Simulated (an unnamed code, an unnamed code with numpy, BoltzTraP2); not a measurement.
# Carriers in CsCuCl2 (invented, alpha-NaFeO2 type), part 4 of 4

Aim: where do the bands of CsCuCl2 (invented, alpha-NaFeO2 type) have their extrema, how heavy are electrons and holes, and what Seebeck coefficient follows?

unnamed code; DFT PBE, scalar-relativistic, plane waves, PAW.

So far, gap on the ground-state mesh (eV): step 2 (a first look on a coarse mesh) 1.21; step 3 (rough relaxation) 1.24; step 4 (relaxation) 1.24; step 5 (tight relaxation) 1.24; step 7 (curvature at the band edges) 1.24.

## Step 8: Transport from the interpolated bands (continued)

The density of states has structure finer than the step of the table below, so its rows give means over 0.1 eV, whole bins alone (the curve runs from -1.5 to 2.74 eV). Peaks (eV: height): -0.74: 35.4, -0.60: 59.6, -0.24: 34.4, -0.12: 28.3.

The density of states by energy, zero at the valence-band maximum; means over each step:

```
energy (eV)  density of states (states/eV/cell)
       -0.9                                   0
       -0.8                                3.77
       -0.7                                20.1
       -0.6                                35.4
       -0.5                               0.807
       -0.4                                   0
       -0.3                                2.60
       -0.2                                19.6
       -0.1                                16.3
        0.0                                1.49
        0.1                                   0
        0.2                                   0
        0.3                                   0
        0.4                                   0
        0.5                                   0
        0.6                                   0
        0.7                                   0
        0.8                                   0
        0.9                                   0
        1.0                                   0
        1.1                                   0
        1.2                             0.00180
        1.3                              0.0385
        1.4                              0.0699
        1.5                              0.0977
        1.6                               0.126
        1.7                               0.155
        1.8                               0.189
        1.9                               0.230
        2.0                               0.282
        2.1                               0.350
        2.2                               0.452
        2.3                               0.611
        2.4                               0.944
        2.5                                2.06
        2.6                                2.33
```

The hot, lightly doped rows show conduction by both carriers. Its onset is set by the gap, which a semilocal level does not get right.

Settings: bands on 18×18×18 points, 3242 star functions (5 a point), sums on 120×120×120; no shift of the gap.

The thermal density-of-states mass of electrons, 0.37 mₑ, agrees with 0.36 mₑ from the curvature and the valley count.

## Step 9: The same bands in BoltzTraP2

BoltzTraP2 reads the same dense bands, as an independent check.

This step: DFT PBE, scalar-relativistic, plane waves, PAW; rigid bands, constant relaxation time (BoltzTraP2 26.3.1).

Command:

```
$ btp2 -vv -n 2 interpolate -m 3 -e -0.1 -E 0.1 boltztrap.boltztrap
$ btp2 -vv -n 2 integrate interpolation.bt2 300:801:250
```

Numbers of over 12 decimals in the logs are rounded to 6 here.

The log of the run:

```text
[... loader messages cut ...]
INFO    │ successfully loaded a VASP calculation
INFO    │ Fermi energy: 0.258812
INFO    │ Number of independent second-order linear response tensors: 2
INFO    │ Nvalence (before BANDANA) = 42.0
INFO    │ BANDANA output
INFO    │ 16 0.207212 0.210847 True
INFO    │ 17 0.209306 0.215455 True
INFO    │ 18 0.211873 0.215520 True
INFO    │ 19 0.226486 0.236012 True
INFO    │ 20 0.227859 0.236012 True
INFO    │ 21 0.281611 0.364412 True
INFO    │ 22 0.324329 0.390496 True
INFO    │ Nvalence (after BANDANA chops off low and high lying bands) = 10.0
INFO    │ there are 580 irreducible k points in the input
INFO    │ 1740 irreducible k points have been requested
INFO    │ 12 unique rotations
INFO    │ 20880 total k points in the sphere
INFO    │ 1848 irreducible k points have been generated
INFO    │ the interpolation took 0.521 s
INFO    │ about to save the results to <dir>
INFO    │ saving the results took 0.0699 s
INFO    │ successfully loaded a BT2 calculation
INFO    │ Fermi energy: 0.258812
INFO    │ sucessfully loaded interpolation.bt2
INFO    │ rebuilding the bands took 0.473 s
INFO    │ computing the DOS took 0.248 s
INFO    │ smoothing the DOS took 0.000514 s
INFO    │ Temperatures: [300. 550. 800.]
INFO    │ Fermi level from DFT: 0.258812
INFO    │ Refined Fermi level: 0.258735
INFO    │ Intrinsic chemical potential for each T: [0.25873548 0.25873548 0.25873548]
INFO    │ Chemical potentials: [0.23072152 0.23119633 0.23167114 0.23214596 0.23262077 0.23309558
INFO    │  ...
INFO    │ computing the FD moments took 0.0509 s
INFO    │ trace output file: interpolation.trace
INFO    │ conductivity/seebeck output file: interpolation.condtens
INFO    │ Hall coefficient output file: interpolation.halltens
INFO    │ JSON output file: interpolation.btj
```

Elapsed: 4.1 s, on 2 threads of Intel Xeon Platinum 8488C (Sapphire Rapids), shared host; peak memory 1.1 GiB.

Resolved: 1.6 or more steps of the interpolation mesh to the thermal or Fermi wavevector, and some 400 points in the thermal shell; interpolated between the rows of .condtens and .halltens to the stated doping; y agrees with x. Transport, by row:

```
T (K)  doping (cm^-3, + holes)  mu - E_VBM (eV)  S x (uV/K)  S z (uV/K)  sigma/tau x (1/(Ω m s))  sigma/tau z (1/(Ω m s))  kappa_e/tau x (W/(m K s))  kappa_e/tau z (W/(m K s))  R_H xyz, B along z (cm³/C)  resolved by the mesh
  300                 -1.00e21             2.01        -5.9        -9.4                  4.99e19                  3.36e19                    3.73e14                    2.39e14                     -0.0062                   yes
  300                 -3.00e20            1.641         -33       -24.2                  1.94e19                  1.48e19                    1.49e14                    1.08e14                     -0.0214                   yes
  300                 -1.00e20            1.444       -54.8       -49.9                  7.79e18                  5.95e18                    4.97e13                    4.03e13                       -0.06                    no
  300                 -3.00e19            1.328      -104.9      -102.9                  2.31e18                  1.84e18                    1.54e13                    1.22e13                      -0.214                    no
  300                 -1.00e19            1.271      -173.4      -171.6                  8.10e17                  6.47e17                    4.72e12                    3.82e12                      -0.622                    no
  300                 -1.00e18            1.198      -364.8      -357.2                  8.21e16                  6.77e16                    4.25e11                    3.66e11                       -6.17                    no
  300                  1.00e18           0.1727       776.2       774.5                  6.15e15                  1.15e15                    2.63e10                     6.80e9                        8.54                   yes
  300                  1.00e19           0.1131         578       576.4                  6.14e16                  1.15e16                    2.62e11                    6.79e10                       0.854                   yes
  300                  3.00e19           0.0845       483.7       482.5                  1.83e17                  3.43e16                    7.85e11                    2.03e11                       0.285                   yes
  300                  1.00e20           0.0528       381.4       381.2                  6.04e17                  1.12e17                    2.59e12                    6.69e11                      0.0855                   yes
  300                  3.00e20           0.0229       290.4       293.1                  1.75e18                  3.22e17                    7.52e12                    1.95e12                      0.0285                   yes
  300                  1.00e21          -0.0128       197.4       209.2                  5.29e18                  9.51e17                    2.26e13                    5.84e12                     0.00853                   yes
  550                 -1.00e21            2.005       -23.2       -14.7                  5.00e19                  3.28e19                    6.65e14                    4.08e14                    -0.00616                   yes
  550                 -3.00e20            1.635       -48.7       -44.3                  1.97e19                  1.47e19                    2.54e14                    1.87e14                     -0.0209                   yes
  550                 -1.00e20            1.434       -91.5       -88.7                  7.44e18                  5.75e18                    8.69e13                    6.68e13                      -0.062                   yes
  550                 -3.00e19            1.309        -166      -163.7                  2.30e18                  1.82e18                    2.56e13                    1.98e13                       -0.21                    no
  550                 -1.00e19            1.235      -248.8      -246.2                  7.81e17                  6.20e17                    8.27e12                    6.48e12                      -0.629                   yes
  550                 -1.00e18            1.116        -442      -438.5                  7.89e16                  6.31e16                    8.05e11                    6.39e11                       -6.27                   yes
  550                  1.00e18           0.3753         846       871.6                  3.55e15                  7.38e14                    1.39e10                     4.37e9                        10.1                   yes
  550                  1.00e19           0.2662       647.6       673.3                  3.55e16                  7.38e15                    1.39e11                    4.37e10                        1.01                   yes
  550                  3.00e19            0.214         553       578.7                  1.06e17                  2.21e16                    4.15e11                    1.31e11                       0.335                   yes
  550                  1.00e20           0.1567       449.4       475.4                  3.52e17                  7.34e16                    1.38e12                    4.33e11                         0.1                   yes
  550                  3.00e20           0.1038       355.2       381.8                  1.04e18                  2.18e17                    4.06e12                    1.28e12                      0.0334                   yes
  550                  1.00e21           0.0439       252.8       281.4                  3.30e18                  7.00e17                    1.28e13                    4.00e12                     0.00991                   yes
  800                 -1.00e21            1.995       -35.6       -18.2                  4.94e19                  3.17e19                    9.53e14                    5.16e14                    -0.00619                   yes
  800                 -3.00e20            1.625       -69.2         -64                  1.94e19                  1.44e19                    3.49e14                    2.50e14                     -0.0209                   yes
  800                 -1.00e20            1.419      -124.8        -121                  7.23e18                  5.55e18                    1.18e14                    8.80e13                     -0.0625                   yes
  800                 -3.00e19            1.279      -209.5        -206                  2.25e18                  1.76e18                    3.46e13                    2.62e13                      -0.209                   yes
  800                 -1.00e19            1.185      -297.4      -293.9                  7.60e17                  5.96e17                    1.14e13                    8.68e12                      -0.628                   yes
  800                 -1.00e18            1.018      -492.3      -488.7                  7.66e16                  6.04e16                    1.14e12                    8.69e11                       -6.27                   yes
  800                  1.00e18           0.5903         755       554.3                  2.60e15                  6.94e14                    4.30e11                    3.01e11                       -1.04                   yes
  800                  1.00e19           0.4317       670.3       693.8                  2.43e16                  5.70e15                    1.23e11                    6.08e10                        1.15                   yes
  800                  3.00e19           0.3559       576.7       602.8                  7.29e16                  1.70e16                    2.50e11                    8.66e10                       0.388                   yes
  800                  1.00e20           0.2726         473       499.5                  2.42e17                  5.67e16                    7.85e11                    2.52e11                       0.117                   yes
  800                  3.00e20           0.1962       378.2       404.9                  7.19e17                  1.69e17                    2.32e12                    7.38e11                      0.0388                   yes
  800                  1.00e21           0.1106         274       301.2                  2.31e18                  5.51e17                    7.44e12                    2.36e12                      0.0116                   yes
```

Where its mesh resolves the carriers it lies within 5 µV/K of the own sums, in the mean over directions.

## Step 10: Outcome

| Item | Value |
| --- | --- |
| gap | 1.241 eV, indirect |
| valence-band maximum | T |
| conduction-band minimum | Γ |
| electron masses (mₑ) | 0.335, 0.335, 0.408 |
| hole masses along [100], from the top branch down (mₑ) | 3.73, 1.15 |
| hole masses along [001], from the top branch down (mₑ) | 6.83, 6.83 |
| Seebeck coefficient at 300 K, n-type 1e19 cm⁻³ (x, y, z) | -178, -178, -176 µV/K |
| Seebeck coefficient at 300 K, p-type 1e19 cm⁻³ (x, y, z) | 580, 580, 577 µV/K |

**Reading.** CsCuCl2 (invented, alpha-NaFeO2 type) has an indirect gap of 1.24 eV at this level, from T to Γ, with conductivity masses of 0.36 mₑ (from the curvature) for electrons and 6.3 mₑ (thermal average) for holes. The valence top is 2-fold degenerate, so holes have several branches whose masses depend on direction. At 1e20 cm⁻³ and 300 K the power factor over τ is larger for holes, by a factor of 3.5; equal relaxation times are assumed, which favours heavy bands. At low doping and high temperature, carriers excited across this gap cut the Seebeck coefficient and raise the Lorenz number. BoltzTraP2 and the finer own interpolation differ by 1 µV/K in the median over 8 shared points, 5 at most. Between 1e17 and 1e18 cm⁻³ the Seebeck coefficient of holes falls by 198 µV/K, the (k/e) ln 10 = 198 µV/K a decade of a non-degenerate gas. At 300 K and 1e18 cm⁻³ the holes give a Lorenz number of 1.46e-8 V²/K², against 1.86e-8 for one parabolic band: bands that are flat along one direction or narrow against kT pull it down (1.49e-8 in two dimensions). Holes this heavy tend to trap themselves as small polarons, for which band transport fails. Semilocal functionals usually give gaps that are too small, and light masses that are too light along with them. Spin–orbit coupling is left out, which can shift and split bands of the heavier elements. The structure was built on a prototype and is not known to exist; its stability against other structures was not tested. The strained cells run in the unnamed code gave a negative elastic constant or turned metallic, so no strain derivatives are taken from them. A zone-centre mode is imaginary: this structure is unstable and would distort. An elastic constant combination is negative: this structure is mechanically unstable.

[Launcher and loader lines and one remark on files are left out of these logs.]

[Logs are printed without paths, hosts, clocks, repeated set-up lines and the standing remarks that a program may print on its own settings, such as how far it seeks lower states.]

[Hosts, paths, dates, database ids (printed as entryN), source tags and the programs' standing remarks are cut or masked in the printed files.]
